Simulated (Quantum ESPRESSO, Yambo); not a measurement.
# WSeS (2H monolayer (Janus)): G0W0 with and without spin-orbit coupling, part 2 of 2

Wanted: the effect of spin-orbit coupling on the quasiparticle gap of WSeS (2H monolayer (Janus)).

Quantum ESPRESSO 7.5 and Yambo 5.3.0; PBE and many-body steps on it, plane waves. Known limits of the many-body steps: not at the basis limit; no spin-orbit coupling in some runs.

So far. Step 4 (Scalar-relativistic): The gap on the mesh goes from 1.70 eV to 2.66 eV, a correction of +0.96 eV. Step 5 (Empty states on the mesh, 6×6×1 mesh, 202 bands): On this mesh the gap is 1.429 eV.

### Step 7. With spin-orbit coupling

This step: G0W0 on PBE with spin-orbit coupling, plane waves, norm-conserving pseudopotentials.

gw3.in reads:

```
HF_and_locXC
gw0
dyson
ppa
em1d
rim_cut
rim_w
RandQpts= 3000000
RandGvec= 100 RL
CUTGeo= "slab z"
RandGvecW= 9 RL
EXXRLvcs= 104 Ry
VXCRLvcs= 416 Ry
Chimod= "HARTREE"
% BndsRnXp
 1 | 202 |
%
NGsBlkXp= 8 Ry
% LongDrXp
 1 | 1 | 0 |
%
% GbndRnge
 1 | 202 |
%
DysSolver= "n"
ExtendOut
PPAPntXp= 27.21138 eV
% QPkrange
 7 | 7 | 41 | 48 |
 1 | 1 | 41 | 48 |
%
```

Run with:

```bash
OMP_NUM_THREADS=1 mpirun -n 4 yambo -F gw3.in -J gw3 -C gw3 > gw3.log
```

The log of the run:

```text
 Yambo, version 5.3.0

 [02] CORE Variables Setup
 =========================

  [... cell, symmetries and grids as in the set-up ...]

  [02.05] Energies & Occupations
  ==============================

  [X] === General ===
  [X] Electronic Temperature                        :  0.000000  0.000000 [eV K]
  [X] Bosonic    Temperature                        :  0.000000  0.000000 [eV K]
  [X] Finite Temperature mode                       : no
  [X] El. density                                   :  0.30013E+24 [cm-3]
  [X] Fermi Level                                   :  1.764909 [eV]

  [X] === Gaps and Widths ===
  [X] Conduction Band Min                           :  1.428678 [eV]
  [X] Valence Band Max                              :  0.000000 [eV]
  [X] Filled Bands                                  :   44
  [X] Empty Bands                                   :   45  202
  [X] Direct Gap                                    :  1.428678 [eV]
  [X] Direct Gap localized at k                     :   7
  [X] Indirect Gap                                  :  1.428678 [eV]
  [X] Indirect Gap between kpts                     :   7   7
  [X] Last valence band width                       :  1.262127 [eV]
  [X] 1st conduction band width                     :  1.145629 [eV]

 [03] Transferred momenta grid and indexing
 ==========================================

 IBZ Q-points                                      :   7
 BZ  Q-points                                      :   36

 K/Q-points units:
 rlu = crystal or reduced units; cc = cartesian coordinates; iku = interal k-units

 Q [1]          [rlu]:  0.000000  0.000000  0.000000
 Q [2]          [rlu]: -0.21160E-16  0.16667       0.0000
 Q [3]          [rlu]: -0.42320E-16  0.33333       0.0000
[...]
RL volume               :  0.250724 [a.u.]
  Integrated volume       :  0.250712 [a.u.]

  [09.03] RIM integrals
  =====================

  Comparison between head Wc = W - v averages: < Wc > [au] RIM-W/RIM

   < -Wc [Q = 1] > 0.420445E-1 0.622770E-4 * < -Wc [Q = 2] > 0.005386 0.005178
   < -Wc [Q = 3] > 0.940688E-3 0.922127E-3 * < -Wc [Q = 4] > 0.317689E-3 0.314307E-3
   < -Wc [Q = 5] > 0.001370 0.001336 * < -Wc [Q = 6] > 0.448612E-3 0.443456E-3
   < -Wc [Q = 7] > 0.214109E-3 0.212646E-3

  Comparison between head Wc = W - v averages: < Wc > [au] RIM-W/RIM

   < -Wc [G = 1,G`=0] > 0.420445E-1 0.622770E-4 * < -Wc [G = 2,G`=0] >-0.002784 0.000000
   < -Wc [G = 3,G`=0] >-0.002784 0.000000 * < -Wc [G = 4,G`=0] > 0.221560E-4  0.00000
   < -Wc [G = 5,G`=0] > 0.221580E-4  0.00000 * < -Wc [G = 6,G`=0] > 0.170872E-3  0.00000
   < -Wc [G = 7,G`=0] > 0.170872E-3  0.00000 * < -Wc [G = 8,G`=0] >-0.320899E-4  0.00000
   < -Wc [G = 9,G`=0] >-0.320904E-4  0.00000

 [10] G0W0 (W PPA)
 =================

 [  GW  ] Bands range     :    1  202
 [GW/PPA] G damping       :  0.100000 [eV]

 QP @ state[ 1 ] K range:  1  1
 QP @ state[ 1 ] b range:   41   48
 QP @ state[ 2 ] K range:   7   7
 QP @ state[ 2 ] b range:   41   48

  Sc/G bands                                       :    1  202
  Sc/G damping                                     :  0.100000 ev
  Sc bands terminator                              : no
  Sx RL components                                 :  17607

  QP @ state[ 1 ] K range                          :  1  1
  QP @ state[ 1 ] b range                          :   41   48
  QP @ state[ 2 ] K range                          :   7   7
  QP @ state[ 2 ] b range                          :   41   48
  GF energies kind                                 : Perdew, Burke & Ernzerhof(X)+Perdew, Burke & Ernzerhof(C)
  GF WF`s kind                                     : Perdew, Burke & Ernzerhof(X)+Perdew, Burke & Ernzerhof(C)
  Xs energies kind                                 : Perdew, Burke & Ernzerhof(X)+Perdew, Burke & Ernzerhof(C)
  Xs WF`s kind                                     : Perdew, Burke & Ernzerhof(X)+Perdew, Burke & Ernzerhof(C)

 [14] Game Over & Game summary
```

This step gave:

| Item | Value |
| --- | --- |
| G0W0 gap on the points computed | 2.405 eV |
| starting gap on the mesh | 1.429 eV |
| k of the valence top | 0.3333, 0.3333, 0 |
| k of the conduction bottom | 0.3333, 0.3333, 0 |
| least direct G0W0 gap on the computed points | 2.405 eV |
| Z at the valence top | 0.7545 |
| Z at the conduction bottom | 0.7501 |

Against G0W0 in Yambo (6×6×1 mesh, 101 bands, screening to 108.8 eV, Godby-Needs plasmon pole), the gap moves by −0.252 eV.

### Step 8. Side by side

| run | mesh | bands | screening cutoff (eV) | DFT gap (eV) | gap on the mesh (eV) | direct (eV) |
| --- | --- | --- | --- | --- | --- | --- |
| scalar-relativistic | 6×6×1 | 101 | 108.8 | 1.695 | 2.657 | 2.657 |
| with spin-orbit coupling | 6×6×1 | 202 | 108.8 | 1.429 | 2.405 | 2.405 |

### Step 9. Summary of results

```
scalar-relativistic      : 2.657 eV
with spin-orbit coupling : 2.405 eV
known limits             : not at the basis limit; no spin-orbit coupling in some runs
```

**Reading.** With spin-orbit coupling: −0.252 eV against scalar-relativistic, −0.266 eV of it in the start. Against experiment, by with spin-orbit coupling: the direct gap of 2.40 eV lies +0.56 eV from the measured 1.84 eV (exciton, 300 K, 2024). An exciton line or allowed optical edge lies below the quasiparticle gap by the binding energy; a forbidden edge can push the onset above it. The computed sheet is free-standing; a substrate or cover screens it further and lowers both gap and binding, while the exciton line moves little. These are gaps on the mesh, at modest bands and cutoff. The calculation has static nuclei and no excitons; a measured gap holds zero-point and thermal motion, which mostly lowers it. Bands and cutoff are finite, so the gap is not at the basis limit. The miss can reach some tenths of an eV and take either sign; the mesh is an error of its own. In the G0W0 runs levels were corrected at 2 k points alone, so a gap called «on the mesh» is the least over those, and an edge elsewhere would be missed.

[Paths, hosts, dates, memory and timing lines, banners, echoed tables and standing remarks are left out of the program output.]

[Logs are printed without paths, hosts, clocks, repeated set-up lines and the standing remarks that a program may print on its own settings, such as how far it seeks lower states.]

[Runs of the session that timed out or met a known fault of the program may be left out.]

[Hosts, paths, dates, database ids (printed as entryN), source tags and the programs' standing remarks are cut or masked in the printed files.]
